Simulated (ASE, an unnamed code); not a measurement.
# 1/2<111> screw dislocation dipole in Li (180 atoms): cheaper and dearer calculations compared, part 2 of 2

Aim: see how far forces, energy and pressure of 1/2<111> screw dislocation dipole in Li (180 atoms) move when the settings change, and what each change costs.

unnamed code; Kohn-Sham DFT, PBE, PAW (set soft_2), plane waves.

The cell: 180 Li. The cell is under 6 Å thick along one periodic direction. The host structure and its lattice constant were typed by rule, without a check against the phase diagram.

So far. Step 4 (Support functions low): Forces differ from the reference by 1.4 meV/Å r.m.s.; the energy by -0.072 meV/atom. Step 5 (Cutoff 350 eV): Forces differ from the reference by 0.01 meV/Å r.m.s.; the energy by +0.16 meV/atom.

In doubt: too few empty bands were carried (steps 4, 6), so the values of those runs are not to be relied on.

## (6) Support functions high

With localised support functions most steps grow linearly with size, though the diagonalisation grows faster unless the density matrix is cut; this run measures error and cost at this size. The level high gives here a grid of 240×120×18 points and a radius of 4.99 Å.

This step: Kohn-Sham DFT, PBE, PAW (set soft_2), localised support functions (high) (unnamed code).

File input.yaml:

```yaml
crystal:
  lattice:
    - [51.58625, 0.0, 0.0]
    - [0.0, 24.81945, -1.51985]
    - [0.0, 0.0, 3.03975]
  atoms:
    [... the 180 atom lines of step 2 ...]
kpoints:
  mp_grid: { grid: [1, 1, 7] }
hamiltonian:
  xc: pbe
scf:
  occupations: { method: fermi_dirac, width: 0.1 }
  eigensolver: { kind: { support_functions: { accuracy: high } } }
  max_iter: 150
output:
  forces: true
  stress: true
```

The run is started by

```sh
dft run input.yaml --threads 8 --pin off --max-ram 15872MiB --backend cpu --events-out ev --progress --plain --runs-dir out
```

Numbers of over 12 decimals in the logs are rounded to 6 here.

The program printed:

```text
[...]
Crystal: 180 atoms, lattice volume = 3891.921 Å³
Basis set: ecut = 420 eV, 75647 PW (Γ), exchange–correlation on 720×360×48 points (8 copies of the dense FFT grid, shifted against one another)
Bands: 324, of which v1, the nominal top of the filled ones, is band 270 counted from 1 (269 counted from 0)
Symmetry: 1 space group operations
k-points: 4 of 7 (time reversal used)
[...]
Eigensolver: Support functions (high, 240×120×18 points, laid for a spacing of at most 0.220337 Å, radius 4.985244 Å, 0 species' potentials softened for the grid, 1 wholly corrected for its errors in the mean over positions, 1 with the egg-box correction, energy correction by stochastic trace)
[...]
SCF iter   1: F=—  HF=-36834.055456 eV  |F-HF|=—  |Δ(HF+E_count)|=         —  Δρ=3.98e-3  dr2=1.13e0  ethr=1.00e-1
[...]
SCF iter  14: F=—  HF=-36844.522633 eV  |F-HF|=—  |Δ(HF+E_count)|=   1.90e-5  Δρ=1.69e-9  dr2=1.23e-13  ethr=1.00e-12  κ⁻¹=1.3e-7(r=7)
SCF iter  15: F=-36844.522649 eV  HF=-36844.522649 eV  |F-HF|=1.46e-11  |Δ(HF+E_count)|=   1.64e-5  Δρ=9.96e-9  dr2=3.02e-12  ethr=1.00e-12
[...]
SCF 1 converged in 15 iterations: F = -36844.523041 eV  dr2 = 3.02e-12
[...]
SCF converged after 15 iterations
[...]
Free energy (F): -36844.523041 eV
[...]
Internal energy: -36841.997426 eV  (E = F + TS)
E sigma→0 (E₀):  -36843.260234 eV
Entropy (-TS):   -2.525615 eV (-14.031 meV/atom)
Fermi energy:    0.816681 eV
[...]
Σ components = -36844.523041   (vs F -36844.523041, Δ=0.00e0)
--- Forces (eV/Å), atoms counted from 1 ---
  atom   1  Li    -0.04841331     0.01744229    -0.00725867
  atom   2  Li     0.04886689    -0.02814195     0.01496437
  atom   3  Li    -0.05988385     0.02689678     0.00239075
  atom   4  Li     0.02694541    -0.03857385     0.01158388
[...]
atom 180  Li     0.00747101     0.04380340     0.00115194
  max |Σ_I F_I| component: 1.72e-3 eV/Å
--- Stress (GPa, compression-positive) ---
       -0.849216      -0.006462       0.023297
       -0.006462      -0.602137       0.139923
        0.023297       0.139923      -0.992519
  P = ⅓ Tr σ = -0.8146 GPa (-8.146 kbar)
--- Band table (eV) ---
[...]
```

Elapsed: 3.7 min, on 8 threads of AMD EPYC 7R13 (Zen 3), shared host; peak memory 8 GiB; 29 min of CPU time.

Keys that differ from the reference: support_functions.accuracy = "high" and scf.max_iter = 150.

Forces differ from the reference by 0.096 meV/Å r.m.s.; the energy by -0.27 meV/atom.

## (7) The ladder side by side

Differences are against the plane-wave reference (Kohn-Sham DFT, PBE, PAW (set soft_2), plane waves), whose r.m.s. force component is 0.0265 eV/Å. Energies are set beside the reference only for runs with its functional, potentials and electron count. The program adds a Pulay correction for the finite basis to its stress, so pressure follows the cutoff otherwise than in a code without one. Times are for 8 threads of AMD EPYC 7R13 (Zen 3), shared host. The reference's time includes the DOS and grids, which some other runs skip.

```
                   run  Δ force, r.m.s. (meV/Å)  Δ energy (meV/atom)  Δ pressure (GPa)  cycles     time  host memory (GiB)
             reference                        -                    -                 -       7  4.9 min                 10
     dispersion D3(BJ)                    0.349                    -             -1.15       7  4.7 min                 10
 support functions low                     1.44               -0.072           -6.0e-4       9     85 s                4.1
         cutoff 350 eV                     0.01                0.162           -3.0e-4       8  3.7 min               10.0
support functions high                    0.096               -0.274           -0.0038      15  3.7 min                8.0
```

## (8) What the reference run shows

The comparisons rest on this run, so its electronic structure is set out here.

Length of the force by element:

```
element  coordination  atoms  mean length of the force (eV/Å)  spread   least   most
     Li           all    180                           0.0395  0.0234  0.0039  0.152
```

The mean of these charges, 0.089 e, is only the charge that the projection spills.

Löwdin charges by element (they lack the spilled electrons, 0.089 e an atom on average):

```
element  coordination  atoms  mean charge (e)  spread   least   most
     Li           all    180           0.0892  0.0035  0.0809  0.102
```

States in the cell by windows of 0.5 eV, zero at the Fermi level; the larger projections on atomic orbitals stand beside the total:

```
from (eV)  to (eV)  total  Li s
      -10       -4    0.0   0.0
       -4     -3.5    0.2   0.2
     -3.5       -3    8.7   8.7
       -3     -2.5   15.0  14.9
     -2.5       -2   24.2  23.9
       -2     -1.5   25.1  24.4
     -1.5       -1   29.2  27.6
       -1     -0.5   35.4  31.6
     -0.5        0   40.2  31.9
        0      0.5   44.0  24.8
      0.5        1   50.2  19.2
        1      1.5   34.0  10.0
      1.5        2   24.9   4.7
        2      2.5   14.0   1.8
      2.5        3   19.2   4.8
```

The stored curve holds about 178 of the 540 electrons; the rest, give or take the few that broadening carries across the Fermi level, lie in deeper levels below its range.

The levels nearest the highest filled one (over half full), pooled over k-points and spins:

```
level less the highest filled one (eV)  occupation
                               -0.0465        1.24
                               -0.0359        1.19
                               -0.0314        1.17
                                -0.027        1.15
                               -0.0143        1.08
                                     0        1.01
                                0.0088       0.969
                                0.0123       0.952
                                0.0126        0.95
                                0.0314       0.857
                                0.0489       0.772
                                0.0544       0.746
```

Valence density in the ab plane at fractional z = 0.142, with atoms of Li within 0.2 Å of it. It is the smooth field of the valence electrons, not physical close to the nuclei.

Values in e/Å³, 13 rows by 16 columns, each cell a mean:
```
0.1 0.1 0.1 0.1 0.1 0.1 0.0 0.1 0.4 0.1 0.1 0.1 0.1 0.0 0.0 0.0
0.0 0.0 0.0 0.9 0.7 0.0 0.0 0.0 0.0 0.0 0.0 0.1 1.5 0.1 0.0 0.1
0.1 0.0 0.1 0.1 0.0 0.0 0.0 0.2 0.5 0.0 0.1 0.1 0.0 0.1 0.1 0.1
0.0 0.0 0.0 0.1 0.1 0.0 0.4 0.1 0.0 0.1 0.0 0.1 0.1 0.1 0.1 0.1
0.0 0.1 0.3 0.1 0.1 0.1 0.1 0.1 0.1 0.1 0.1 0.1 0.1 0.1 0.1 0.1
0.0 0.1 1.4 0.1 0.1 0.0 0.0 0.0 0.0 0.0 0.6 0.8 0.1 0.0 0.0 0.0
0.1 0.1 0.0 0.0 0.0 0.0 0.8 0.2 0.0 0.1 0.0 0.0 0.0 0.1 0.2 1.3
0.1 0.1 0.1 0.1 0.1 0.4 0.1 0.0 0.0 0.0 0.1 0.1 0.0 0.5 0.2 0.0
0.2 0.5 0.1 0.1 0.1 0.1 0.1 0.1 0.1 0.5 0.1 0.1 0.1 0.1 0.1 0.1
0.3 0.8 0.0 0.0 0.0 0.0 0.0 0.0 0.1 1.0 0.1 0.1 0.0 0.1 0.1 0.0
0.0 0.0 0.0 0.0 0.1 0.9 0.1 0.1 0.1 0.0 0.0 0.0 0.0 0.4 0.2 0.0
0.1 0.1 0.0 0.2 0.1 0.0 0.0 0.1 0.1 0.1 0.1 0.1 0.4 0.1 0.0 0.0
0.1 0.0 0.1 0.1 0.1 0.1 0.0 0.2 0.7 0.1 0.1 0.0 0.1 0.1 0.0 0.0
```
Columns run along a (16.0 Å, from fractional 0.34 to 0.66 of the cell), rows up along b (24.9 Å). Atoms in or near the plane, at fractional coordinates: Li at (0.50, 0.00), Li at (0.64, 0.50), Li at (0.53, 0.30), Li at (0.56, 0.60), Li at (0.36, 0.30), Li at (0.58, 0.90), Li at (0.39, 0.60), Li at (0.42, 0.90).

Electrostatic potential energy in the ab plane at fractional z = 0.142, with atoms of Li within 0.2 Å of it. With pseudopotentials it is smooth inside the atoms' cores, unlike the true potential.

Values in eV, 13 rows by 16 columns, each cell a mean:
```
  0   3   3   1   1   2   2   0  -3   2   3   2   0   1   2   2
  2   2   2  -6  -5   3   1   2   3   2   3  -1 -10   1   2   1
 -2   2  -3   2   3   3   3  -3  -8   2  -1  -1   3   3   3   2
  3   3   3  -1   0   2  -5  -1   3   3   3   1  -3   2   1  -3
  3   2  -2   0   2   2  -1   1   2   3   0  -1   1   3   2   1
  2   1  -8   0   3   2   3   2   2   2  -4  -5   3   3   3   2
  0  -1   3   3   3   2  -9  -3   2  -1   2   3   2   3  -4 -10
  3   2  -4   2   0  -7   2   3   3   3  -1  -1   2  -6  -4   2
 -1  -3   2   2   2   1   2   3   2  -3   0   2   2   1   2   3
 -2  -4   3   3   2   2   2   2   1  -6   0   3   2   2   2   3
  1   3   2   3  -1 -10   1   1   0   3   3   3   3  -7  -3   2
 -2  -4   2  -4  -3   3   3   3   2  -5   1   0  -8   1   3   3
 -1   3   3   2   1   1   3  -1  -5   2   3   3   2   1   2   2
```
Columns run along a (16.0 Å, from fractional 0.34 to 0.66 of the cell; values clipped at the 3rd and 97th percentile), rows up along b (24.9 Å). Atoms in or near the plane, at fractional coordinates: Li at (0.50, 0.00), Li at (0.64, 0.50), Li at (0.53, 0.30), Li at (0.56, 0.60), Li at (0.36, 0.30), Li at (0.58, 0.90), Li at (0.39, 0.60), Li at (0.42, 0.90).

Löwdin charges run from +0.08 to +0.10 e, about a mean that is the spilled charge alone. Among metals such projection charges depend strongly on the orbitals used and are no measure of ionicity.

## (9) Local order

These statistics describe the geometry on which the runs were made.

Density 0.533 g/cm³, 21.62 Å³ an atom.

Pair distribution function in bins of 0.2 Å:

```
r (Å)  total
 2.80   0.05
 3.00   6.59
 3.20   0.89
 3.40   1.89
 3.60   2.12
 3.80   0.08
 4.00   0.02
 4.20   0.01
 4.40   0.02
 4.60   0.04
 4.80   0.70
 5.00   3.14
 5.20   0.30
 5.40   0.07
 5.60   0.84
 5.80   3.67
 6.00   2.63
 6.20   0.65
 6.40   0.05
 6.60   0.06
 6.80   0.29
 7.00   0.43
 7.20   0.32
 7.40   0.43
 7.60   2.52
 7.80   2.51
```

A closer look about Li131, which bears the longest force: 13 atoms, nearest first, numbered in the order of the input, with positions taken from that point.

```
 atom      x      y      z  distance (Å)  Löwdin charge (e)      Fx      Fy  Fz (eV/Å)
Li131   0.00   0.00   0.00          0.00               0.10   0.044  -0.144     -0.020
Li154  -1.42   2.44   0.17          2.83               0.10  -0.084   0.077      0.008
Li155   1.48   2.46   0.42          2.90               0.10   0.043   0.037      0.026
Li135  -1.40  -2.49   1.00          3.03               0.09   0.016  -0.061      0.022
Li136   1.46  -2.56  -0.71          3.03               0.10  -0.023   0.006     -0.003
Li131   0.00   0.00  -3.04          3.04               0.10   0.044  -0.144     -0.020
Li131   0.00   0.00   3.04          3.04               0.10   0.044  -0.144     -0.020
Li158  -2.84  -0.04  -1.34          3.14               0.08   0.016   0.026     -0.008
Li132   2.90  -0.06  -1.28          3.18               0.09  -0.065   0.021     -0.006
Li158  -2.84  -0.04   1.70          3.31               0.08   0.016   0.026     -0.008
Li132   2.90  -0.06   1.76          3.39               0.09  -0.065   0.021     -0.006
Li135  -1.40  -2.49  -2.04          3.51               0.09   0.016  -0.061      0.022
Li136   1.46  -2.56   2.33          3.76               0.10  -0.023   0.006     -0.003
```

## (10) Summary of results

```yaml
free_energy_per_atom: -204.6915 eV/atom
density: 0.533 g/cm³
pressure: -0.8108 GPa
r_m_s_force_component: 0.02651 eV/Å
wall_time_of_the_5_dft_runs: 19 min
```

The change to dispersion D3(BJ) moves the forces by 0.35 meV/Å r.m.s. Among numerical settings the force difference runs from 0.01 meV/Å (cutoff 350 eV) to 1.4 meV/Å (support functions low). Differences between support functions and plane waves include what basis error the plane-wave run still has.

133 levels are partly filled, by over 2 % (on the run's k-points), as in a metal.

[Logs are printed without paths, hosts, clocks, repeated set-up lines and the standing remarks that a program may print on its own settings, such as how far it seeks lower states.]

[Hosts, paths, dates, database ids (printed as entryN), source tags and the programs' standing remarks are cut or masked in the printed files.]
